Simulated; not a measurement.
# Ga2SSe monolayer in a perpendicular field

Aim: how the Ga2SSe monolayer screens a field along its normal, and what the field does to its bands. A positive field points along +c.

Method: plane-wave DFT, PBE-D3(BJ), built-in PAW.

## 1. Set-up

The cell holds 4 atoms: 1 Se, 2 Ga and 1 S. Cell: a = 3.705 Å, b = 3.705 Å, c = 39.980 Å, α = 90.0°, β = 90.0°, γ = 120.0°. Vacuum lies along c.

Structure file:

```cif
data_structure
_symmetry_space_group_name_H-M 'P 1'
_symmetry_Int_Tables_number 1
_cell_length_a 3.7050
_cell_length_b 3.7050
_cell_length_c 39.9797
_cell_angle_alpha 90.000
_cell_angle_beta 90.000
_cell_angle_gamma 120.000
_cell_volume 475.28
loop_
_atom_site_label
_atom_site_type_symbol
_atom_site_fract_x
_atom_site_fract_y
_atom_site_fract_z
_atom_site_occupancy
Se1 Se 0.33333 0.66667 0.44398 1
Ga2 Ga 0.00000 0.00000 0.47385 1
Ga3 Ga 0.00000 0.00000 0.53488 1
S4 S 0.33333 0.66667 0.55602 1
```

## 2. Relaxation

The starting cell is a guess, so the in-plane lattice and the atoms are relaxed first, with the slab cut off from its images along the normal.

File input.yaml:

```yaml
crystal:
  lattice:
    - [3.705, 0.0, 0.0]
    - [-1.8525, 3.208624121, 0.0]
    - [0.0, 0.0, 39.9796752993]
  atoms:
    - { symbol: Se, position: [0.3333333333, 0.6666666667, 0.4439755918] }
    - { symbol: Ga, position: [0.0, 0.0, 0.4738532182] }
    - { symbol: Ga, position: [0.0, 0.0, 0.5348842291] }
    - { symbol: S, position: [0.3333333333, 0.6666666667, 0.5560244082] }
  periodic: [true, true, false]
kpoints:
  mp_grid: { grid: [12, 12, 1] }
hamiltonian:
  xc: pbe
  dispersion: d3bj
scf:
  occupations: { method: fermi_dirac, width: 0.05 }
  convergence: { dr2_threshold: 1.0e-09 }
relax:
  f_tol: 0.004
  max_steps: 90
  cell: {}
output:
  write_potential: true
  write_density: true
  volumetric_format: npy
```

The run is started by

```sh
$ dft run input.yaml --threads 2 --pin off --max-ram 3072MiB --backend cpu --events-out ev --progress --plain --runs-dir out
```

Numbers of over 12 decimals in the logs are rounded to 6 here.

What it wrote:

```text
Warning: relax.cell: scf.convergence.dr2_threshold = 1e-9 eV is looser than the 1.90784173627e-10 eV advised for a relaxation that steers and ends on the stress (1e-10 eV for each atom of the cell: 4, times the square of relax.cell.stress_2d_tol = 0.05 N/m over 14.5 Å (the atoms' height at the walk's start and 5 Å past either face), 3.453e-2 GPa, over a crystal's default 0.05). What an SCF threshold leaves in a stress goes as its square root, and in the free energy as the threshold itself, and one threshold admits the most on a small cell: [figures from the program's tests cut] Set scf.convergence.dr2_threshold to 1.90784173627e-10 eV or tighter. [rest of the remark cut]
Engine: dft, aarch64-unknown-linux-gnu
Pseudopotentials: kind: paw
Pseudopotential: Se, paw, valence charge 16, recommended cutoff 420 eV (normal), Se.paw
Pseudopotential: Ga, paw, valence charge 13, recommended cutoff 420 eV (normal), Ga.paw
Pseudopotential: S, paw, valence charge 6, recommended cutoff 420 eV (normal), S.paw
Functional definition: PBE
  parameter kappa = 0.804
  parameter beta = 0.066725
  exchange = pbe_x(kappa = kappa, mu = beta*pi^2/3)
  correlation = pbe_c(beta = beta)
Crystal: 4 atoms, lattice volume = 475.276 Å³
Basis set: ecut = 420 eV, 9313 PW (Γ), exchange–correlation on 50×50×540 points (8 copies of the dense FFT grid, shifted against one another)
Bands: 29, of which v1, the nominal top of the filled ones, is band 24 counted from 1 (23 counted from 0)
Symmetry: 6 space group operations
Space group: P3m1 (ITA 156), of the structure as read, at distance tolerance 7.8e-5 Å
k-points: 19 of 144 (time reversal used)
Non-local potential: Se, projectors of the file, l = 0: 2, l = 1: 2, l = 2: 3, l = 3: 1
Non-local potential: Ga, projectors of the file, l = 0: 2, l = 1: 2, l = 2: 3, l = 3: 1
Non-local potential: S, projectors of the file, l = 0: 2, l = 1: 2, l = 2: 2
PAW form: soft (Blöchl's): semilocal exchange-correlation on the pseudo side does not see the compensation charge
PAW one-centre angular grid: Se, 590 points (default); XC on 64 Gauss nodes
PAW one-centre angular grid: Ga, 590 points (default); XC on 64 Gauss nodes
PAW one-centre angular grid: S, 110 points (default); XC on 64 Gauss nodes
Initial density: superposition of atomic densities (neutral atoms: chi_scale 0, normalization atom), corrected by the library's trained network
Initial wavefunctions: pseudopotential atomic-orbital guess
Functional: x = pbe(κ = 0.804, μ = 0.219515), c = pbe(β = 0.066725)
SCF iter   1: F=—  HF=-13940.348398 eV  |F-HF|=—  |Δ(HF+E_count)|=         —  Δρ=9.59e-4  dr2=1.85e-2  ethr=1.77e-3  ⟨swp⟩=11.4  Hψ=3468  notcnv=0
preconditioner: auto → Resta (q_TF=auto, 1.862 Å⁻¹)  ε∞=1.5  [insulator: Δε(μ)=1.584 eV  Ē_g=14.385 eV  σ=0.050 eV  W_gap=1.00  n_scr=22 (ndim 8)  ℏωp=10.5 eV  f_vac=0.792  D(μ)=0.00/eV (n_scr^D=0)  ε∞_Penn≈1.5  vacuum switching on, ρ_ref=1.5e-2 e/Å³]
SCF iter   2: F=—  HF=-13940.352443 eV  |F-HF|=—  |Δ(HF+E_count)|=   4.04e-3  Δρ=8.77e-4  dr2=4.74e-2  ethr=3.86e-5  ⟨swp⟩=3.9  Hψ=1303  notcnv=0  defer=13
SCF iter   3: F=—  HF=-13940.347017 eV  |F-HF|=—  |Δ(HF+E_count)|=   5.43e-3  Δρ=2.66e-4  dr2=1.00e-3  ethr=3.86e-5  ⟨swp⟩=3.4  Hψ=795  notcnv=0  defer=13
SCF iter   4: F=—  HF=-13940.347493 eV  |F-HF|=—  |Δ(HF+E_count)|=   4.77e-4  Δρ=1.17e-4  dr2=1.33e-4  ethr=2.08e-6  ⟨swp⟩=3.4  Hψ=1220  notcnv=0  defer=13
SCF iter   5: F=—  HF=-13940.347560 eV  |F-HF|=—  |Δ(HF+E_count)|=   6.69e-5  Δρ=4.92e-5  dr2=1.13e-5  ethr=2.78e-7  ⟨swp⟩=2.8  Hψ=1004  notcnv=0  defer=13
SCF iter   6: F=—  HF=-13940.347599 eV  |F-HF|=—  |Δ(HF+E_count)|=   3.83e-5  Δρ=1.36e-5  dr2=1.94e-6  ethr=2.35e-8  ⟨swp⟩=3.1  Hψ=1069  notcnv=0  defer=13
SCF iter   7: F=—  HF=-13940.347610 eV  |F-HF|=—  |Δ(HF+E_count)|=   1.15e-5  Δρ=4.94e-6  dr2=1.37e-7  ethr=4.05e-9  ⟨swp⟩=2.6  Hψ=864  notcnv=0  defer=12
SCF iter   8: F=—  HF=-13940.347610 eV  |F-HF|=—  |Δ(HF+E_count)|=   1.74e-7  Δρ=1.50e-6  dr2=1.09e-8  ethr=2.85e-10  ⟨swp⟩=3.2  Hψ=1154  notcnv=0  defer=12
SCF iter   9: F=—  HF=-13940.347610 eV  |F-HF|=—  |Δ(HF+E_count)|=   1.65e-8  Δρ=6.05e-7  dr2=2.00e-9  ethr=2.26e-11  ⟨swp⟩=2.7  Hψ=1143  notcnv=0  defer=12
SCF iter  10: F=-13940.347610 eV  HF=-13940.347610 eV  |F-HF|=2.38e-9  |Δ(HF+E_count)|=   3.64e-9  Δρ=1.55e-7  dr2=8.66e-11  ethr=2.08e-12  ⟨swp⟩=10.4  Hψ=4070  notcnv=0
SCF 1 converged in 10 iterations: F = -13940.347610 eV  dr2 = 8.66e-11
  greatest PAW one-centre occupation: 1.000 electrons in one spin orbital (limit 2), on the Se atom at site 0 (counted from 0), in its partial waves of l = 2
relax step   1: F+E_penalty+E_count = -13940.34761031 eV  Δ(F+E_penalty+E_count) = +0.000e0 eV  max|allowed force component| = 1.383e0 eV/Å  Δτ_max = 0.0000 Å  P = +1.752 N/m  Ω = 475.276 Å³  fix = [c, alpha, beta]  reactions: c +0.000 N/m  (10 SCF iters, accepted)
Crystal: 4 atoms, lattice volume = 466.974 Å³
Basis set: ecut = 420 eV, 9109 PW (Γ), exchange–correlation on 50×50×540 points (8 copies of the dense FFT grid, shifted against one another)
Initial density: handed on by an earlier stage of this run
Initial wavefunctions: those handed on with the density
iter 1 solved again at ethr=2.09e-4 eV; its pass at ethr=3.10e-3 eV (dr2=1.00e-1 eV) is discarded
SCF iter   1: F=—  HF=-13940.506148 eV  |F-HF|=—  |Δ(HF+E_count)|=         —  Δρ=2.90e-3  dr2=9.79e-2  ethr=2.09e-4  ⟨swp⟩=2.2  Hψ=3791  notcnv=0
preconditioner: auto → Resta (q_TF=auto, 1.867 Å⁻¹)  ε∞=1.6  [insulator: Δε(μ)=2.061 eV  Ē_g=14.252 eV  σ=0.050 eV  W_gap=1.00  n_scr=22 (ndim 8)  ℏωp=10.6 eV  f_vac=0.786  D(μ)=0.00/eV (n_scr^D=0)  ε∞_Penn≈1.6  vacuum switching on, ρ_ref=1.5e-2 e/Å³]
SCF iter   2: F=—  HF=-13940.506609 eV  |F-HF|=—  |Δ(HF+E_count)|=   4.61e-4  Δρ=2.25e-3  dr2=1.52e-1  ethr=2.04e-4  ⟨swp⟩=5.6  Hψ=1135  notcnv=0  defer=2
SCF iter   3: F=—  HF=-13940.490679 eV  |F-HF|=—  |Δ(HF+E_count)|=   1.59e-2  Δρ=1.24e-3  dr2=1.85e-2  ethr=2.04e-4  ⟨swp⟩=4.7  Hψ=1041  notcnv=0  defer=14
SCF iter   4: F=—  HF=-13940.487792 eV  |F-HF|=—  |Δ(HF+E_count)|=   2.89e-3  Δρ=6.80e-4  dr2=2.00e-3  ethr=3.85e-5  ⟨swp⟩=3.5  Hψ=1054  notcnv=0  defer=15
SCF iter   5: F=—  HF=-13940.487601 eV  |F-HF|=—  |Δ(HF+E_count)|=   1.91e-4  Δρ=1.88e-4  dr2=1.24e-4  ethr=4.17e-6  ⟨swp⟩=2.4  Hψ=811  notcnv=0  defer=15
SCF iter   6: F=—  HF=-13940.487623 eV  |F-HF|=—  |Δ(HF+E_count)|=   2.21e-5  Δρ=5.01e-5  dr2=1.44e-5  ethr=2.59e-7  ⟨swp⟩=2.6  Hψ=1033  notcnv=0  defer=15
SCF iter   7: F=—  HF=-13940.487642 eV  |F-HF|=—  |Δ(HF+E_count)|=   1.97e-5  Δρ=1.20e-5  dr2=5.28e-7  ethr=3.01e-8  ⟨swp⟩=2.7  Hψ=874  notcnv=0  defer=15
[...]
SCF iter   3: F=—  HF=-13940.490184 eV  |F-HF|=—  |Δ(HF+E_count)|=   1.51e-3  Δρ=2.64e-4  dr2=5.60e-4  ethr=9.45e-6  ⟨swp⟩=3.5  Hψ=893  notcnv=0
SCF iter   4: F=—  HF=-13940.490084 eV  |F-HF|=—  |Δ(HF+E_count)|=   9.94e-5  Δρ=4.69e-5  dr2=1.13e-5  ethr=1.17e-6  ⟨swp⟩=2.4  Hψ=959  notcnv=0  defer=1
SCF iter   5: F=—  HF=-13940.490104 eV  |F-HF|=—  |Δ(HF+E_count)|=   1.92e-5  Δρ=1.57e-5  dr2=1.62e-6  ethr=2.35e-8  ⟨swp⟩=3.2  Hψ=1216  notcnv=0  defer=1
SCF iter   6: F=—  HF=-13940.490117 eV  |F-HF|=—  |Δ(HF+E_count)|=   1.39e-5  Δρ=6.37e-6  dr2=5.08e-7  ethr=3.37e-9  ⟨swp⟩=2.6  Hψ=971  notcnv=0  defer=1
SCF iter   7: F=—  HF=-13940.490117 eV  |F-HF|=—  |Δ(HF+E_count)|=   3.03e-8  Δρ=2.20e-6  dr2=5.06e-8  ethr=1.06e-9  ⟨swp⟩=2.7  Hψ=779  notcnv=0  defer=1
SCF iter   8: F=—  HF=-13940.490117 eV  |F-HF|=—  |Δ(HF+E_count)|=   1.25e-9  Δρ=1.03e-6  dr2=2.74e-9  ethr=1.05e-10  ⟨swp⟩=3.4  Hψ=978  notcnv=0  defer=1
SCF iter   9: F=-13940.490117 eV  HF=-13940.490117 eV  |F-HF|=3.06e-10  |Δ(HF+E_count)|=   2.75e-9  Δρ=3.25e-7  dr2=3.42e-10  ethr=2.08e-12  ⟨swp⟩=10.3  Hψ=4093  notcnv=0
SCF 3 converged in 9 iterations: F = -13940.490117 eV  dr2 = 3.42e-10
relax step   3: F+E_penalty+E_count = -13940.49011740 eV  Δ(F+E_penalty+E_count) = -2.460e-3 eV  max|allowed force component| = 3.859e-2 eV/Å  Δτ_max = 0.0122 Å  P = +0.130 N/m  Ω = 468.371 Å³  energy of the carried Pulay correction = +2.644e-4 eV  fix = [c, alpha, beta]  reactions: c +0.000 N/m  (9 SCF iters, accepted)
[...]
relax step   4: F+E_penalty+E_count = -13940.49022472 eV  Δ(F+E_penalty+E_count) = -1.073e-4 eV  max|allowed force component| = 1.004e-2 eV/Å  Δτ_max = 0.0017 Å  P = +0.057 N/m  Ω = 468.921 Å³  energy of the carried Pulay correction = +2.432e-4 eV  fix = [c, alpha, beta]  reactions: c +0.000 N/m  (7 SCF iters, accepted)
[...]
relax step   5: F+E_penalty+E_count = -13940.49022436 eV  Δ(F+E_penalty+E_count) = +3.622e-7 eV  max|allowed force component| = 6.893e-3 eV/Å  Δτ_max = 0.0006 Å  P = -0.001 N/m  Ω = 469.381 Å³  energy of the carried Pulay correction = +2.255e-4 eV  fix = [c, alpha, beta]  reactions: c -0.000 N/m  (6 SCF iters, accepted)
[...]
relax step   6: F+E_penalty+E_count = -13940.49022895 eV  Δ(F+E_penalty+E_count) = -4.588e-6 eV  max|allowed force component| = 6.073e-4 eV/Å  Δτ_max = 0.0004 Å  P = -0.001 N/m  Ω = 469.317 Å³  energy of the carried Pulay correction = +2.279e-4 eV  fix = [c, alpha, beta]  reactions: c -0.000 N/m  (5 SCF iters, accepted)
Initial wavefunctions: pseudopotential atomic-orbital guess (no wavefunctions were taken with the density)
iter 1 solved again at ethr=2.90e-7 eV; its pass at ethr=3.10e-3 eV (dr2=1.39e-4 eV) is discarded
SCF iter   1: F=—  HF=-13940.489978 eV  |F-HF|=—  |Δ(HF+E_count)|=         —  Δρ=5.82e-6  dr2=5.74e-8  ethr=2.90e-7  ⟨swp⟩=4.9  Hψ=5609  notcnv=0
eigensolver tolerance schedule: the retry pair's looser diagonalisation over-reported the residual by 2426.74 of it (diagonalisation noise at 0.29 of the residual, at the tolerance the schedule requests for it); recorded, not acted on — ethr = c·dr2/N_el stays at c = 1.0e-1
SCF iter   2: F=—  HF=-13940.490011 eV  |F-HF|=—  |Δ(HF+E_count)|=   3.30e-5  Δρ=4.85e-6  dr2=4.91e-8  ethr=1.20e-10  ⟨swp⟩=4.5  Hψ=1710  notcnv=0
SCF iter   3: F=—  HF=-13940.490011 eV  |F-HF|=—  |Δ(HF+E_count)|=   2.13e-8  Δρ=1.09e-6  dr2=5.31e-8  ethr=1.02e-10  ⟨swp⟩=2.0  Hψ=912  notcnv=0
SCF iter   4: F=—  HF=-13940.490011 eV  |F-HF|=—  |Δ(HF+E_count)|=   1.01e-9  Δρ=1.00e-6  dr2=5.91e-8  ethr=1.02e-10  ⟨swp⟩=3.4  Hψ=1033  notcnv=0
SCF iter   5: F=—  HF=-13940.490011 eV  |F-HF|=—  |Δ(HF+E_count)|=   6.22e-9  Δρ=3.39e-7  dr2=5.07e-9  ethr=1.02e-10  ⟨swp⟩=1.5  Hψ=574  notcnv=0
SCF iter   6: F=-13940.490011 eV  HF=-13940.490011 eV  |F-HF|=1.38e-10  |Δ(HF+E_count)|=  3.95e-10  Δρ=9.90e-8  dr2=1.29e-10  ethr=2.08e-12  ⟨swp⟩=12.2  Hψ=4743  notcnv=0
SCF 7 converged in 6 iterations: F = -13940.490011 eV  dr2 = 1.29e-10
relax step   7: F+E_penalty+E_count = -13940.49001100 eV  Δ(F+E_penalty+E_count) = +2.180e-4 eV  max|allowed force component| = 5.619e-4 eV/Å  Δτ_max = 0.0000 Å  P = -0.001 N/m  Ω = 469.317 Å³  fix = [c, alpha, beta]  reactions: c -0.000 N/m  stress off target by 1.08e-3 N/m on what of the cell is left free  SCF on the basis re-selected at this cell (its energy is not comparable with the rows above)  (6 SCF iters)
basis re-selected at this cell: Δ(F+E_penalty+E_count) = +2.180e-4 eV, ΔP = -0.001 N/m vs the last step (what re-selecting the basis moved, of the pressure what is left beyond the Pulay correction that the steps carried, after the strain that the cell walked since its last selection, with what the two solves' SCF thresholds leave and, on support functions, any second-order correction that the steps lacked; it is no m [...]
WARN: The output density's exchange-correlation potential varies sharply where the density is thin. Do not read a vacuum level from v_tot or v_xc, or from such a field of the output density. On a cell that repeats whose density bears no net charge and no dipole along the vacuum's axis use v_es (v_loc + v_h of the components); under efield.dipole_correction with no amplitude use v_es + v_field, which holds any externa [...]
SCF converged after 6 iterations
Free energy (F): -13940.490011 eV
Harris-Foulkes:  -13940.490011 eV  (|F-HF|=1.38e-10)
Internal energy: -13940.490011 eV  (E = F + TS)
E sigma→0 (E₀):  -13940.490011 eV
Fermi energy:    -4.852524 eV
--- Per-component energies (eV) ---
  E_band       = -1128.076545
  E_kinetic    = 455.486659
  E_local      = -146831.785484  (includes V_loc(G=0)·N_el)
  E_nonlocal   = 282.569225
  E_hartree    = 72937.521033
  E_xc         = -338.759749
  E_vxc        = -300.516285  (∫ρ·V_xc dr)
  E_paw        = -6489.526984  (= ΣΔE_a)
  E_vpaw       = -608.873206  (= ΣTr[D̂ρ^β])
  E_aug_tail   = -0.000786  (compensation charges beyond the density's cutoff)
  E_ewald      = 66044.867619
  E_disp       = -0.861543  (pairwise vdW)
  E_smearing   = -0.000000  (= −TS)
  E_closure    = -0.000000  (closes the sum)
  Σ components = -13940.490011   (vs F -13940.490011, Δ=0.00e0)
--- Forces (eV/Å), atoms counted from 1 ---
  atom   1  Se     0.00000000     0.00000000     0.00037319
  atom   2  Ga     0.00000000    -0.00000000    -0.00036626
  atom   3  Ga     0.00000000    -0.00000000     0.00055531
  atom   4  S      0.00000000     0.00000000    -0.00056179
  max |Σ_I F_I| component: 4.44e-7 eV/Å
--- 2D stress c σ (N/m, compression-positive) ---
       -0.001078       0.000000      -0.000000
       -0.000000      -0.001078      -0.000000
       -0.000000      -0.000000      -0.000000
  P = ½ c Tr σ = -0.0011 N/m
--- Band table (eV; the first three rows and the last of 19) ---
  k-point 0: bands = [... 20 lower, -7.1197, -6.1540, -6.1392, -6.1392, -3.7963, -2.6170, -0.9585, -0.9585, ... 1 higher]
  k-point 1: bands = [... 20 lower, -7.2176, -6.7429, -6.2609, -6.0725, -3.3793, -2.1885, -1.2851 (-1.2851°), -0.8255, ... 1 higher]
  k-point 2: bands = [... 20 lower, -7.7327, -7.4649, -6.5605, -6.0504, -2.8264, -2.3261, -0.9869 (-0.9869°), -0.5454, ... 1 higher]
  k-point 18: bands = [... 20 lower, -9.5127, -8.1725, -7.4809, -7.4751, -3.3652, -2.4262, -1.1831, -0.3559, ... 1 higher]
  ° read free of the cell's end (the report's vacuum.weakly_bound_levels)
--- Relaxed structure (6 steps of the walk, 6 accepted, 1 SCFs on fresh bases) ---
  F+E_penalty+E_count = -13940.49001100 eV   max|allowed force component| = 5.619e-4 eV/Å   (the final SCF, on the basis selected at the relaxed cell)
  cell:  # Å, volume = 469.3173 Å³
    - [3.681700, 0.0, 0]
    - [-1.840850, 3.188445, 0]
    - [0, 0, 39.9796752993]
  atoms:
    - { symbol: Se, position: [0.333333, 0.666667, 0.442090] }
    - { symbol: Ga, position: [-1.6683910544964951e-18, -3.700743415524895e-17, 0.472647] }
    - { symbol: Ga, position: [-1.4073903502114364e-18, -3.700743415524895e-17, 0.533867] }
    - { symbol: S, position: [0.333333, 0.666667, 0.560133] }
```

The job ended after 74 s (2 threads of Arm Neoverse V2, shared host; peak memory 0.71 GiB; 2.4 min of CPU time).

Step by step:

```csv
step,energy less that of the first step (eV),largest force component (eV/Å),volume (Å³)
1,0.0000,1.3831,475.28
2,-0.1400,0.2050,466.97
3,-0.1425,0.0386,468.37
4,-0.1426,0.0100,468.92
5,-0.1426,0.0069,469.38
6,-0.1426,0.0006,469.32
7*,-0.1424,0.0006,469.32
```

Relaxation steps marked * repeat the geometry before them on a plane-wave basis chosen anew for their cell, so energy and pressure can jump there.

The run keeps the 6 symmetry operations that it works with, so distortions that break them were not tested.

```csv
cell as run,before,after,change
a (Å),3.705,3.682,-0.6 %
b (Å),3.705,3.682,-0.6 %
```

The atoms that moved most (Å, along periodic axes as changes of fractional coordinates times the final cell, across vacuum about the mean position):

```csv
atom,dx,dy,dz,length
S4,0.000,0.000,0.164,0.164
Se1,0.000,0.000,-0.075,0.075
Ga2,0.000,0.000,-0.048,0.048
Ga3,0.000,0.000,-0.041,0.041
```

This step gave:

| Quantity | Value |
| --- | --- |
| gap on the k-mesh | 2.245 eV |

The lattice constant a goes from 3.705 to 3.682 Å.

(Continued in part 2 of 2.)

[Logs are printed without paths, hosts, clocks, repeated set-up lines and the standing remarks that a program may print on its own settings, such as how far it seeks lower states.]

[Hosts, paths, dates, database ids (printed as entryN), source tags and the programs' standing remarks are cut or masked in the printed files.]

[Maps of the electrostatic potential energy from the program leave out the sawtooth potential of an applied field or a dipole correction, so their vacuum need not be flat; planar profiles and work functions include it.]
